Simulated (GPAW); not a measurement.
## STM contrast on 1T-MnSe2 monolayer

Aim: Tersoff-Hamann images of 1T-MnSe2 monolayer at several biases.

Main program and level: GPAW 26.7.0; GPAW, PAW setups; layer in a repeated cell with vacuum, relaxation of atoms and in-plane cell, in the first sound run; inputs show where later runs differ.

### Step 1. The starting structure

The cell holds 3 atoms: 2 Se and 1 Mn. Its edges and angles: a = 3.490 Å, b = 3.490 Å, c = 18.861 Å, α = 90.0°, β = 90.0°, γ = 120.0°. Vacuum lies along c.

### Step 2. Relaxation

Forces are removed first; all later runs use this geometry.

run.py

```python
import json
import numpy as np
from ase import Atoms
from ase.filters import FrechetCellFilter
from ase.optimize import BFGS
from gpaw import GPAW, PW

slab = Atoms(
    ['Se', 'Mn', 'Se'],
    positions=[
        [1.74500, 1.00748, 8.00000],
        [0.00000, 0.00000, 9.43032],
        [-0.00000, 2.01495, 10.86063]],
    cell=[[3.49, 0.0, 0.0], [-1.745, 3.02243, 0.0], [0.0, 0.0, 18.8606]],
    pbc=[True, True, True],
    magmoms=[0.0, 4.0, 0.0])

slab.calc = GPAW(mode=PW(600), xc='PBE', kpts={'size': (9, 9, 1), 'gamma': True},
                 occupations={'name': 'fermi-dirac', 'width': 0.05}, nbands='160%',
                 convergence={'density': 1e-05}, maxiter=200,
                 symmetry={'tolerance': 1e-3}, txt='slab.txt')
result = {}
# The in-plane cell is free; stress needs a cell that repeats along all three vectors
path = []
opt = BFGS(FrechetCellFilter(slab, mask=[1, 1, 0, 0, 0, 1]), maxstep=0.2)
opt.attach(lambda: path.append((slab.get_potential_energy(), slab.positions.tolist(), slab.get_forces().tolist())))
result['relaxed'] = bool(opt.run(fmax=0.02, steps=45))
result['path'] = path
result['cell'] = slab.cell.tolist()
print('in-plane lattice', slab.cell.cellpar().round(4)[[0, 1, 5]])
energy = slab.get_potential_energy()
fermi = slab.calc.get_fermi_level()
v = slab.calc.get_electrostatic_potential().mean((0, 1)) - fermi
n = slab.calc.get_pseudo_density().mean((0, 1))
L = slab.cell[2, 2]
z = np.arange(len(v)) * L / len(v)
low, high = slab.positions[:, 2].min(), slab.positions[:, 2].max()
below, above = np.interp([low - 5.8, high + 5.8], z, v)
slopes = [np.interp(x, z, np.gradient(v, z)) for x in (low - 5.8, high + 5.8)]
eps = np.array([[slab.calc.get_eigenvalues(k, s) for k in range(len(slab.calc.get_ibz_k_points()))]
                for s in range(slab.calc.get_number_of_spins())]) - fermi
top, bottom = eps[eps < 0].max(), eps[eps > 0].min()
dipole = slab.get_dipole_moment()[2]
print(f'energy {energy:.4f} eV, Fermi level {fermi:.4f} eV, dipole {dipole:.5f} e A')
print(f'potential 5.8 A off the faces, from the Fermi level: lower {below:.4f} eV, upper {above:.4f} eV')
print(f'slope of the potential there: lower {slopes[0]:.5f}, upper {slopes[1]:.5f} eV/A')
print(f'nearest levels on the mesh: {top:.4f} and {bottom:.4f} eV')
print('magnetic moment', round(slab.get_magnetic_moment(), 3))
result.update(energy=energy, fermi=fermi, dipole=dipole, below=below, above=above, slopes=slopes, edges=[top, bottom],
              z=z.tolist(), v=v.tolist(), n=n.tolist(), positions=slab.positions.tolist(),
              forces=slab.get_forces(apply_constraint=False).tolist(), moments=slab.get_magnetic_moments().tolist())
json.dump(result, open('result.json', 'w'))
```

The run is started by

```console
> OMP_NUM_THREADS=1 OPENBLAS_NUM_THREADS=1 python run.py
```

What it wrote:

```text
Step          Energy          fmax
BFGS:    0      -18.111611        0.050251
BFGS:    1      -18.111678        0.043747
BFGS:    2      -18.111902        0.029457
BFGS:    3      -18.111923        0.026930
BFGS:    4      -18.112035        0.002798
in-plane lattice [  3.482   3.482 120.   ]
energy -18.1090 eV, Fermi level -1.5155 eV, dipole 0.00044 e A
potential 5.8 A off the faces, from the Fermi level: lower 5.0821 eV, upper 5.0808 eV
slope of the potential there: lower 0.00028, upper 0.00029 eV/A
nearest levels on the mesh: -0.0190 and 0.0981 eV
magnetic moment 2.808
```

It took 4.2 min on 1 thread of Arm Neoverse V2, shared host; peak memory 0.41 GiB.

Numbers from this step:

| Property | Result |
| --- | --- |
| dipole along the normal | 4.44e-4 e·Å |
| levels nearest the Fermi level on the mesh | -0.01898, 0.09811 eV from the Fermi level |
| site moments | -0.05503, 2.836, -0.05503 μB |
| sum of the site moments | 2.726 μB |

Table of electrostatic potential energy of an electron (without an applied field's), less the Fermi level, planar mean by z:

z (Å), electrostatic potential energy of an electron (without an applied field's), less the Fermi level, planar mean (eV) and a bar from the least value:
```
        0        5.1 ##############################
        1        5.1 ##############################
        2        5.1 ##############################
        3        5.1 ##############################
        4        5.1 ##############################
        5        5.1 ##############################
        6        4.9 ##############################
        7        2.5 ###########################
        8      -18.1 
        9       -6.7 ###############
       10       -5.5 ################
       11      -16.6 ##
       12        3.4 ############################
       13        5.0 ##############################
       14        5.1 ##############################
       15        5.1 ##############################
       16        5.1 ##############################
       17        5.1 ##############################
       18        5.1 ##############################
```

The pseudo valence density, planar mean by z:

```csv
z (Å),"pseudo valence density, planar mean (e/Å³)"
0.00,0
0.52,0
1.05,0
1.57,0
2.10,0
2.44,0
2.97,2.0e-6
3.49,3.9e-6
4.02,2.2e-5
4.54,9.1e-5
5.06,4.1e-4
5.59,0.00188
6.11,0.00890
6.64,0.0428
6.99,0.115
7.51,0.334
8.03,0.209
8.56,0.427
9.08,0.956
9.60,1.48
10.13,0.437
10.65,0.334
11.18,0.337
11.70,0.179
12.05,0.0710
12.57,0.0150
13.10,0.00314
13.62,6.8e-4
14.15,1.5e-4
14.67,3.3e-5
15.19,8.8e-6
15.72,0
16.24,0
16.59,0
17.11,0
17.64,0
18.16,0
18.69,0
```

Site moment by atom:

```
atom  site moment (μB)
 Se1             -0.06
 Mn2              2.84
 Se3             -0.06
```

The relaxation lowered the energy of the cell by 7.0e-4 eV (energies extrapolated to zero smearing; the optimiser's log prints free energies). The largest force left on a free atom is 0.0028 eV/Å.

### Step 3. The slab's potential

The work function is the vacuum plateau of the electrostatic potential less the Fermi level; a dipole layer lets the two faces have plateaus of their own.

This step: GPAW, PAW setups; slab in vacuum (GPAW 26.7.0).

run.py

```python
import json
import numpy as np
from ase import Atoms
from ase.dft.stm import STM
from gpaw import GPAW, PW

slab = Atoms(
    ['Se', 'Mn', 'Se'],
    positions=[
        [1.74100, 1.00517, 8.00000],
        [0.00000, -0.00000, 9.43866],
        [0.00000, 2.01033, 10.87732]],
    cell=[[3.48199, 0.0, 0.0], [-1.741, 3.01549, 0.0], [0.0, 0.0, 18.8773]],
    pbc=[True, True, False],
    magmoms=[0.0, 4.0, 0.0])

slab.calc = GPAW(mode=PW(400), xc='PBE', kpts={'size': (9, 9, 1), 'gamma': True},
                 occupations={'name': 'fermi-dirac', 'width': 0.05}, nbands='160%',
                 convergence={'density': 1e-05}, maxiter=200,
                 poissonsolver={'dipolelayer': 'xy'},
                 symmetry={'tolerance': 1e-3}, txt='slab.txt')
result = {}
energy = slab.get_potential_energy()
fermi = slab.calc.get_fermi_level()
v = slab.calc.get_electrostatic_potential().mean((0, 1)) - fermi
n = slab.calc.get_pseudo_density().mean((0, 1))
L = slab.cell[2, 2]
z = np.arange(len(v)) * L / len(v)
low, high = slab.positions[:, 2].min(), slab.positions[:, 2].max()
below, above = np.interp([low - 5.8, high + 5.8], z, v)
slopes = [np.interp(x, z, np.gradient(v, z)) for x in (low - 5.8, high + 5.8)]
eps = np.array([[slab.calc.get_eigenvalues(k, s) for k in range(len(slab.calc.get_ibz_k_points()))]
                for s in range(slab.calc.get_number_of_spins())]) - fermi
top, bottom = eps[eps < 0].max(), eps[eps > 0].min()
dipole = slab.get_dipole_moment()[2]
print(f'energy {energy:.4f} eV, Fermi level {fermi:.4f} eV, dipole {dipole:.5f} e A')
print(f'potential 5.8 A off the faces, from the Fermi level: lower {below:.4f} eV, upper {above:.4f} eV')
print(f'slope of the potential there: lower {slopes[0]:.5f}, upper {slopes[1]:.5f} eV/A')
print(f'nearest levels on the mesh: {top:.4f} and {bottom:.4f} eV')
print('magnetic moment', round(slab.get_magnetic_moment(), 3))
result.update(energy=energy, fermi=fermi, dipole=dipole, below=below, above=above, slopes=slopes, edges=[top, bottom],
              z=z.tolist(), v=v.tolist(), n=n.tolist(), positions=slab.positions.tolist(),
              forces=slab.get_forces(apply_constraint=False).tolist(), moments=slab.get_magnetic_moments().tolist())

# Images need the states of the whole zone, up to time reversal
slab.calc = slab.calc.fixed_density(symmetry={'point_group': False}, txt='states.txt', nbands='220%',
                                    convergence={'bands': 'CBM+0.8'})
stm = STM(slab)
result['stm'] = []
for bias in [-0.5, 0.5]:
    height = high + 3.0
    current = stm.get_averaged_current(bias, height)
    x, y, h = stm.scan(bias, current)
    i, f = divmod(height / L * stm.ldos.shape[2], 1)
    I = abs((1 - f) * stm.ldos[:, :, int(i)] + f * stm.ldos[:, :, int(i) + 1])
    print(f'bias {bias} V: mean current at 3.0 A {current:.4e}, corrugation {np.ptp(h):.4f} A')
    result['stm'].append(dict(bias=bias, current=current, h=(h - high).tolist(), I=I.tolist()))
json.dump(result, open('result.json', 'w'))
```

What it wrote:

```text
energy -18.0782 eV, Fermi level -1.5196 eV, dipole 0.00032 e A
potential 5.8 A off the faces, from the Fermi level: lower 5.0845 eV, upper 5.0811 eV
slope of the potential there: lower -0.00002, upper 0.00002 eV/A
nearest levels on the mesh: -0.0190 and 0.0982 eV
magnetic moment 2.808
bias -0.5 V: mean current at 3.0 A 8.7661e-06, corrugation 0.1982 A
bias 0.5 V: mean current at 3.0 A 3.6874e-05, corrugation 0.3563 A
```

Run time: 3.3 min. Hardware: 1 thread; peak memory 0.46 GiB.

This step gave:

| Property | Result |
| --- | --- |
| dipole along the normal | 3.18e-4 e·Å |
| levels nearest the Fermi level on the mesh | -0.01900, 0.09823 eV from the Fermi level |
| upper work function | 5.081 eV |
| lower work function | 5.084 eV |
| site moments | -0.05499, 2.835, -0.05499 μB |
| corrugation -0.5 | 0.1982 Å |
| corrugation 0.5 | 0.3563 Å |
| sum of the site moments | 2.725 μB |

The electrostatic potential energy of an electron (without an applied field's), less the Fermi level, planar mean by z:

z (Å), electrostatic potential energy of an electron (without an applied field's), less the Fermi level, planar mean (eV) and a bar from the least value:
```
      0.0        5.1 ##############################
      0.5        5.1 ##############################
      1.0        5.1 ##############################
      1.5        5.1 ##############################
      2.0        5.1 ##############################
      2.5        5.1 ##############################
      3.0        5.1 ##############################
      3.5        5.1 ##############################
      4.0        5.1 ##############################
      4.5        5.1 ##############################
      5.0        5.1 ##############################
      5.5        5.1 ##############################
      6.0        5.0 ##############################
      6.5        4.5 #############################
      7.0        2.6 ###########################
      7.5       -5.3 #################
      8.0      -18.1 
      8.5       -7.7 #############
      9.0       -6.6 ###############
      9.5      -10.5 ##########
     10.0       -5.6 ################
     10.5      -10.5 ##########
     11.0      -16.7 ##
     11.5       -2.4 ####################
     12.0        3.3 ############################
     12.5        4.7 #############################
     13.0        5.0 ##############################
     13.5        5.1 ##############################
     14.0        5.1 ##############################
     14.5        5.1 ##############################
     15.0        5.1 ##############################
     15.5        5.1 ##############################
     16.0        5.1 ##############################
     16.5        5.1 ##############################
     17.0        5.1 ##############################
     17.5        5.1 ##############################
     18.0        5.1 ##############################
     18.5        5.1 ##############################
```

The pseudo valence density, planar mean by z:

z (Å), pseudo valence density, planar mean (e/Å³) and a bar from the least value:
```
     0.00       0.00 
     0.63       0.00 
     1.26       0.00 
     1.89       0.00 
     2.52       0.00 
     3.15       0.00 
     3.78       0.00 
     4.40       0.00 
     5.24       0.00 
     5.87       0.00 
     6.50       0.03 #
     7.13       0.16 ####
     7.76       0.31 #######
     8.39       0.42 #########
     9.02       0.77 #################
     9.65       1.38 ##############################
    10.28       0.42 #########
    10.91       0.20 ####
    11.54       0.26 ######
    12.17       0.05 #
    12.79       0.01 
    13.42       0.00 
    14.26       0.00 
    14.89       0.00 
    15.52       0.00 
    16.15       0.00 
    16.78       0.00 
    17.41       0.00 
    18.04       0.00 
    18.67       0.00
```

Tip height over the top atom over a1 and a2. Sample bias -0.5 V, constant current at the mean current 3.0 Å over the top atom.

Values in Å, 12 rows by 16 columns, each cell a mean:
```
2.91 2.92 2.94 2.97 3.00 3.03 3.05 3.05 3.05 3.04 3.02 2.99 2.96 2.94 2.91 2.90
2.93 2.95 2.98 3.01 3.03 3.06 3.07 3.07 3.06 3.05 3.02 2.99 2.96 2.94 2.92 2.92
2.96 2.99 3.02 3.05 3.07 3.08 3.08 3.08 3.07 3.05 3.02 2.99 2.96 2.94 2.94 2.94
3.00 3.02 3.05 3.07 3.08 3.09 3.09 3.08 3.07 3.05 3.02 2.99 2.97 2.95 2.95 2.97
3.03 3.05 3.07 3.08 3.09 3.09 3.08 3.07 3.05 3.03 3.01 2.99 2.97 2.97 2.98 3.00
3.04 3.05 3.06 3.07 3.07 3.07 3.07 3.05 3.04 3.02 3.00 2.98 2.98 2.98 3.00 3.02
3.03 3.04 3.04 3.05 3.05 3.04 3.04 3.03 3.01 3.00 2.99 2.99 2.99 2.99 3.00 3.02
3.01 3.01 3.01 3.01 3.01 3.01 3.01 3.00 2.99 2.99 2.99 2.99 2.99 2.99 2.99 3.00
2.97 2.97 2.97 2.97 2.97 2.97 2.97 2.97 2.98 2.99 2.99 2.98 2.98 2.97 2.97 2.97
2.94 2.94 2.94 2.94 2.94 2.95 2.96 2.97 2.98 2.99 2.99 2.98 2.97 2.96 2.95 2.94
2.91 2.91 2.92 2.93 2.94 2.96 2.98 3.00 3.01 3.01 3.00 2.99 2.97 2.95 2.93 2.92
2.90 2.90 2.92 2.94 2.96 2.99 3.01 3.02 3.03 3.03 3.01 2.99 2.96 2.94 2.92 2.91
```
Columns: a1 from 0 to 0.944; rows upwards: a2 from 0 to 0.944.

Local density of states summed over the bias window over a1 and a2. Sample bias -0.5 V, constant height 3.0 Å over the top atom.

Values in units of 1e-5 arbitrary, 12 rows by 16 columns, each cell a mean:
```
0.7 0.7 0.8 0.8 0.9 0.9 1.0 1.0 1.0 1.0 0.9 0.9 0.8 0.8 0.7 0.7
0.7 0.8 0.8 0.9 0.9 1.0 1.0 1.0 1.0 1.0 0.9 0.9 0.8 0.8 0.7 0.7
0.8 0.9 0.9 1.0 1.0 1.1 1.1 1.1 1.0 1.0 0.9 0.9 0.8 0.8 0.8 0.8
0.9 0.9 1.0 1.0 1.1 1.1 1.1 1.1 1.0 1.0 0.9 0.9 0.8 0.8 0.8 0.8
0.9 1.0 1.0 1.1 1.1 1.1 1.1 1.0 1.0 0.9 0.9 0.9 0.8 0.8 0.8 0.9
0.9 1.0 1.0 1.0 1.0 1.0 1.0 1.0 0.9 0.9 0.9 0.8 0.8 0.8 0.9 0.9
0.9 1.0 1.0 1.0 1.0 1.0 0.9 0.9 0.9 0.9 0.9 0.9 0.9 0.9 0.9 0.9
0.9 0.9 0.9 0.9 0.9 0.9 0.9 0.9 0.9 0.9 0.9 0.9 0.9 0.9 0.9 0.9
0.8 0.8 0.8 0.8 0.8 0.8 0.8 0.8 0.8 0.9 0.9 0.9 0.8 0.8 0.8 0.8
0.8 0.8 0.8 0.8 0.8 0.8 0.8 0.8 0.9 0.9 0.9 0.8 0.8 0.8 0.8 0.8
0.7 0.7 0.7 0.7 0.8 0.8 0.8 0.9 0.9 0.9 0.9 0.9 0.8 0.8 0.7 0.7
0.7 0.7 0.7 0.8 0.8 0.9 0.9 0.9 0.9 0.9 0.9 0.9 0.8 0.8 0.7 0.7
```
Columns: a1 from 0 to 0.944; rows upwards: a2 from 0 to 0.944.

(Part 1 of 2 ends here.)

[Logs are printed without paths, hosts, clocks, repeated set-up lines and the standing remarks that a program may print on its own settings, such as how far it seeks lower states.]

[Hosts, paths, dates, database ids (printed as entryN), source tags and the programs' standing remarks are cut or masked in the printed files.]
